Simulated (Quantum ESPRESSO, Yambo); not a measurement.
P (buckled honeycomb monolayer), treated twice.

The cell holds 2 atoms: 2 P. Cell: a = 3.283 Å, b = 3.283 Å, c = 14.000 Å, α = 90.0°, β = 90.0°, γ = 120.0°. Vacuum lies along c.

```xyz
2
Lattice="3.2833 0.0000 0.0000 -1.6417 2.8434 0.0000 0.0000 0.0000 14.0000" Properties=species:S:1:pos:R:3
P     0.0000    1.8956    6.3791
P     1.6417    0.9478    7.6209
```

The structure was relaxed with PBE. The runs that relaxed it are not among those shown.

The first (Yambo, G0W0 on PBE, norm-conserving files, 6×6×1 mesh, 66 bands, screening to 129.3 eV, Godby-Needs plasmon pole) moved the gap on the mesh from 1.93 eV to 3.33 eV.

Q: What gap does the second give (Yambo, evGW0 on PBE, norm-conserving files, 6×6×1 mesh, 66 bands, screening to 129.3 eV, Godby-Needs plasmon pole, carried to self-consistency)?

3.56 eV, that is +0.23 eV from the first. Updating the levels in G widens the gap a little.

Wall times in the study that this comes from, which may hold more runs than are used here (PBE, P, 2 atoms, cutoff 36 Ry), all on 4 MPI ranks of Arm Neoverse V1, shared host:

| program | run | k-mesh | bands | wall time |
| --- | --- | --- | --- | --- |
| Quantum ESPRESSO's pw.x | SCF | 12×12×1 | – | 3.5 s |
| Quantum ESPRESSO's pw.x | states at fixed density | 6×6×1 | 66 | 4.4 s |

Each time is that of one step. Some steps read the files of earlier runs, which need not all be listed here.

[Paths, hosts, dates, memory and timing lines, banners, echoed tables and standing remarks are left out of the program output.]

[Logs are printed without paths, hosts, clocks, repeated set-up lines and the standing remarks that a program may print on its own settings, such as how far it seeks lower states.]

[Runs of the session that timed out or met a known fault of the program may be left out.]

[Hosts, paths, dates, database ids (printed as entryN), source tags and the programs' standing remarks are cut or masked in the printed files.]

[This study's Quantum ESPRESSO runs used version 7.5.]
